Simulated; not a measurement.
# RbLiH2O2: complex band structure, part 2 of 2

Wanted: the relaxed cell of RbLiH2O2, its band edges and its decay constants. It is built by putting Rb for part of the Li in the LiHO structure of space group Aem2, with the volume rescaled by atomic radii. The parent structure comes from the Materials Project.

PBE DFT, plane waves, PAW files (the session's first sound run).

So far, gap on the k-mesh (eV): 2.99 in steps 3, 5 and 6.

The structure was built from a prototype and need not be the compound's stable phase.

## Step 7: Complex bands at another level, cutoff 1240 eV

This step: PBE DFT, plane waves, norm-conserving files; complex bands by layer matching along the plane's normal.

The complex bands at that level, over its own gap, at (0, 0) and (0.5, 0).

The input, input.yaml:

```yaml
crystal:
  lattice:
    - [5.09867444, 0.0, 0.0]
    - [-0.006392489, 5.098670432, 0.0]
    - [0.893321083, -0.892201778, 5.164176956]
  atoms:
    - { symbol: Li, position: [0.5584924055, 0.5584924055, 0.5] }
    - { symbol: Rb, position: [0.9910553982, 0.9910553982, 0.5] }
    - { symbol: H, position: [0.5254749148, 0.7809489319, 0.118227946] }
    - { symbol: H, position: [0.7809489319, 0.5254749148, 0.881772054] }
    - { symbol: O, position: [0.5208419183, 0.8009004514, 0.3032900221] }
    - { symbol: O, position: [0.8009004514, 0.5208419183, 0.6967099779] }
kpoints:
  mp_grid: { grid: [6, 6, 6] }
scf:
  occupations: { method: fixed }
hamiltonian:
  xc: pbe
  pseudopotentials: { kind: nc }
output:
  eigenvalues: true
  transmission:
    leads: [[0, 0]]
    kpoints: [[0.0, 0.0], [0.5, 0.0]]
    e_range: [-1.0, 3.99]
    de: 0.1
```

The run is started by

```bash
> dft run input.yaml --threads 2 --pin off --max-ram 4096MiB --backend cpu --events-out ev --progress --plain --runs-dir out
```

It took 11 min on 2 threads of Arm Neoverse V2, shared host; peak memory 3.3 GiB; 21 min of CPU time.

This step gave:

- level to which the leads are filled: 1.495 eV from the Fermi level
- decay constant at the filling level, zone centre: 0.4689 Å⁻¹
- decay constant at the filling level, slowest listed point: 0.4689 Å⁻¹

K parallel (0, 0); values up to 1.5 1/Å, a degenerate pair printed once or twice; energies at which all values exceed this have no row. Table of Im kz of the slowest decaying states by energy, zero at the highest filled level on the SCF mesh:

| energy (eV) | decay 1 (Å⁻¹) | decay 2 (Å⁻¹) | decay 3 (Å⁻¹) | decay 4 (Å⁻¹) |
| --- | --- | --- | --- | --- |
| -1.00 | 0.740 | 0.779 | 0.832 | 1.13 |
| -0.80 | 0.588 | 0.663 | 0.752 | 1.13 |
| -0.50 | 0.461 | 0.698 | 1.13 | 1.22 |
| -0.30 | 0.256 | 0.664 | 1.13 | 1.22 |
| 0.00 | 0.0166 | 0.392 | 0.588 | 1.12 |
| 0.20 | 0.571 | 0.571 | 0.614 | 1.11 |
| 0.50 | 0.567 | 0.708 | 0.732 | 1.10 |
| 0.70 | 0.553 | 0.771 | 0.782 | 1.08 |
| 1.00 | 0.526 | 0.835 | 0.852 | 1.06 |
| 1.20 | 0.505 | 0.861 | 0.913 | 1.02 |
| 1.40 | 0.482 | 0.881 | 0.972 | 1.02 |
| 1.70 | 0.441 | 0.904 | 0.982 | 0.994 |
| 1.90 | 0.410 | 0.913 | 0.976 | 0.987 |
| 2.20 | 0.354 | 0.921 | 0.949 | 0.995 |
| 2.40 | 0.309 | 0.923 | 0.931 | 1.00 |
| 2.70 | 0.220 | 0.905 | 0.919 | 1.01 |
| 2.90 | 0.124 | 0.888 | 0.915 | 1.02 |
| 3.20 | 0.862 | 0.906 | 1.03 | 1.23 |
| 3.40 | 0.845 | 0.899 | 1.03 | 1.22 |
| 3.70 | 0.818 | 0.886 | 1.04 | 1.20 |
| 3.90 | 0.799 | 0.875 | 1.05 | 1.19 |

K parallel (0.5, 0); values up to 1.5 1/Å, a degenerate pair printed once or twice; energies at which all values exceed this have no row. The Im kz of the slowest decaying states by energy, zero at the highest filled level on the SCF mesh:

| energy (eV) | decay 1 (Å⁻¹) | decay 2 (Å⁻¹) | decay 3 (Å⁻¹) | decay 4 (Å⁻¹) |
| --- | --- | --- | --- | --- |
| -1.0000 | 0.578 | 0.694 | 0.915 | 1.04 |
| -0.8000 | 0.523 | 0.616 | 0.751 | 1.04 |
| -0.5000 | 0.345 | 0.427 | 1.04 | 1.15 |
| -0.3000 | 0.117 | 0.463 | 1.04 | 1.15 |
| 0.0000 | 0.370 | 0.724 | 1.03 | 1.13 |
| 0.2000 | 0.597 | 0.757 | 1.03 | 1.12 |
| 0.5000 | 0.743 | 0.786 | 1.03 | 1.14 |
| 0.7000 | 0.799 | 0.837 | 0.976 | 1.13 |
| 1.0000 | 0.877 | 0.902 | 0.923 | 1.10 |
| 1.2000 | 0.893 | 0.895 | 1.00 | 1.04 |
| 1.5000 | 0.855 | 0.913 | 1.05 | 1.23 |
| 1.7000 | 0.829 | 0.927 | 1.06 | 1.23 |
| 2.0000 | 0.788 | 0.948 | 1.08 | 1.22 |
| 2.2000 | 0.760 | 0.963 | 1.08 | 1.22 |
| 2.5000 | 0.717 | 0.987 | 1.09 | 1.18 |
| 2.7000 | 0.687 | 0.999 | 1.10 | 1.13 |
| 3.0000 | 0.639 | 1.01 | 1.07 | 1.11 |
| 3.2000 | 0.605 | 1.01 | 1.03 | 1.12 |
| 3.5000 | 0.547 | 0.984 | 0.997 | 1.14 |
| 3.7000 | 0.504 | 0.954 | 0.988 | 1.16 |

At the listed wavevectors the last open channel is at -0.10 eV and the next at +3.00 eV on the grid. At +1.50 eV, the grid energy nearest the filling level (the middle of the gap on the SCF mesh), the slowest state at the listed wavevectors decays with κ = 0.469 Å⁻¹, its amplitude falling by e over 2.1 Å; the first such run, plane (001), gave 0.469 Å⁻¹.

## Step 8: A repeat with changed settings: accuracy = "high"

This step: PBE DFT, plane waves, PAW files; complex bands by layer matching along the plane's normal; changed: accuracy = "high".

This run repeats an earlier one, its twin (the complex run, plane (001)), with one setting changed (accuracy; files written aside). It is meant to test how the run responds. Where the input is shown as a difference, that is against the step before, not the twin.

input.yaml: that of step 7 with these lines changed.

```diff
@@ -18,3 +18,2 @@
   xc: pbe
-  pseudopotentials: { kind: nc }
 output:
@@ -26 +25,2 @@
     de: 0.1
+accuracy: high
```

Wall time 37 s (2 threads); peak memory 0.63 GiB.

Numbers from this step:

- free energy: -4641.4273 eV
- Fermi energy: -0.9327 eV
- gap on the k-mesh: 2.994 eV
- level to which the leads are filled: 1.497 eV from the Fermi level
- decay constant at the filling level, zone centre: 0.4695 Å⁻¹
- decay constant at the filling level, slowest listed point: 0.4695 Å⁻¹

K parallel (0, 0); values up to 1.5 1/Å, a degenerate pair printed once or twice; energies at which all values exceed this have no row. Table of Im kz of the slowest decaying states by energy, zero at the highest filled level on the SCF mesh:

| energy (eV) | decay 1 (Å⁻¹) | decay 2 (Å⁻¹) | decay 3 (Å⁻¹) | decay 4 (Å⁻¹) |
| --- | --- | --- | --- | --- |
| -1.00 | 0.740 | 0.779 | 0.832 | 1.13 |
| -0.80 | 0.588 | 0.663 | 0.752 | 1.13 |
| -0.60 | 0.169 | 0.549 | 0.715 | 1.13 |
| -0.40 | 0.111 | 0.348 | 0.681 | 1.13 |
| -0.20 | 0.0986 | 0.646 | 1.13 | 1.22 |
| 0.00 | 0.0497 | 0.391 | 0.587 | 1.12 |
| 0.20 | 0.571 | 0.572 | 0.614 | 1.11 |
| 0.40 | 0.573 | 0.670 | 0.700 | 1.10 |
| 0.60 | 0.561 | 0.741 | 0.759 | 1.09 |
| 0.80 | 0.546 | 0.798 | 0.802 | 1.08 |
| 1.00 | 0.527 | 0.835 | 0.852 | 1.06 |
| 1.20 | 0.506 | 0.861 | 0.913 | 1.02 |
| 1.40 | 0.482 | 0.882 | 0.973 | 1.02 |
| 1.50 | 0.470 | 0.89 | 0.976 | 1.01 |
| 1.70 | 0.442 | 0.904 | 0.982 | 0.994 |
| 1.90 | 0.410 | 0.914 | 0.976 | 0.987 |
| 2.10 | 0.375 | 0.920 | 0.958 | 0.993 |
| 2.30 | 0.334 | 0.923 | 0.940 | 0.998 |
| 2.50 | 0.284 | 0.923 | 0.923 | 1.00 |
| 2.70 | 0.221 | 0.905 | 0.920 | 1.01 |
| 2.90 | 0.126 | 0.888 | 0.915 | 1.02 |
| 3.10 | 0.871 | 0.909 | 1.02 | 1.24 |
| 3.30 | 0.854 | 0.903 | 1.03 | 1.23 |
| 3.50 | 0.836 | 0.895 | 1.03 | 1.21 |
| 3.70 | 0.818 | 0.886 | 1.04 | 1.20 |
| 3.90 | 0.799 | 0.875 | 1.05 | 1.19 |

K parallel (0.5, 0); values up to 1.5 1/Å, a degenerate pair printed once or twice; energies at which all values exceed this have no row. Im kz of the slowest decaying states against energy, zero at the highest filled level on the SCF mesh:

| energy (eV) | decay 1 (Å⁻¹) | decay 2 (Å⁻¹) | decay 3 (Å⁻¹) | decay 4 (Å⁻¹) |
| --- | --- | --- | --- | --- |
| -1.0000 | 0.578 | 0.694 | 0.914 | 1.04 |
| -0.8000 | 0.523 | 0.616 | 0.749 | 1.04 |
| -0.5000 | 0.344 | 0.426 | 1.04 | 1.15 |
| -0.3000 | 0.114 | 0.465 | 1.04 | 1.15 |
| 0.0000 | 0.371 | 0.725 | 1.03 | 1.13 |
| 0.2000 | 0.597 | 0.758 | 1.04 | 1.12 |
| 0.5000 | 0.744 | 0.786 | 1.03 | 1.14 |
| 0.7000 | 0.800 | 0.837 | 0.975 | 1.13 |
| 1.0000 | 0.877 | 0.902 | 0.923 | 1.10 |
| 1.2000 | 0.893 | 0.895 | 0.998 | 1.04 |
| 1.5000 | 0.855 | 0.913 | 1.05 | 1.23 |
| 1.7000 | 0.829 | 0.927 | 1.06 | 1.23 |
| 2.0000 | 0.788 | 0.948 | 1.08 | 1.22 |
| 2.2000 | 0.761 | 0.964 | 1.08 | 1.22 |
| 2.5000 | 0.717 | 0.987 | 1.09 | 1.18 |
| 2.7000 | 0.687 | 1.00 | 1.10 | 1.13 |
| 3.0000 | 0.639 | 1.01 | 1.07 | 1.11 |
| 3.2000 | 0.605 | 1.01 | 1.03 | 1.12 |
| 3.5000 | 0.548 | 0.984 | 0.998 | 1.14 |
| 3.7000 | 0.505 | 0.954 | 0.988 | 1.16 |

The least decay constant is 0.469 Å⁻¹ against 0.469 Å⁻¹ in the twin: no change within 1 %.

## Step 9: Summary of results

* band gap: 2.99 eV
* least decay constant at mid-gap, normal to (001): 0.469 Å⁻¹
* least decay constant at mid-gap, normal to (100): 0.408 Å⁻¹
* least decay constant, norm-conserving files: 0.469 Å⁻¹

With PBE, the slowest decay at the wavevectors tried is κ = 0.408 Å⁻¹, normal to (100). Through such a film the transmission near mid-gap falls as exp(−2κd), a factor of ten every 2.8 Å. The directions tried decay at nearly the same rate. A free electron under a barrier of half the gap would need a mass of 0.42 mₑ to decay at this rate. With norm-conserving files the gap goes from 2.99 to 2.99 eV and the decay constant, over the first 2 listed wavevectors, from 0.469 to 0.469 Å⁻¹. The compound is made up by substitution; its stability against other phases and against distortions of the cell's symmetry was not tested. A semilocal functional narrows gaps, so real decay constants are likely larger.

[Logs are printed without paths, hosts, clocks, repeated set-up lines and the standing remarks that a program may print on its own settings, such as how far it seeks lower states.]

[Hosts, paths, dates, database ids (printed as entryN), source tags and the programs' standing remarks are cut or masked in the printed files.]

[New means built here by substitution; the compound itself may be known and measured.]
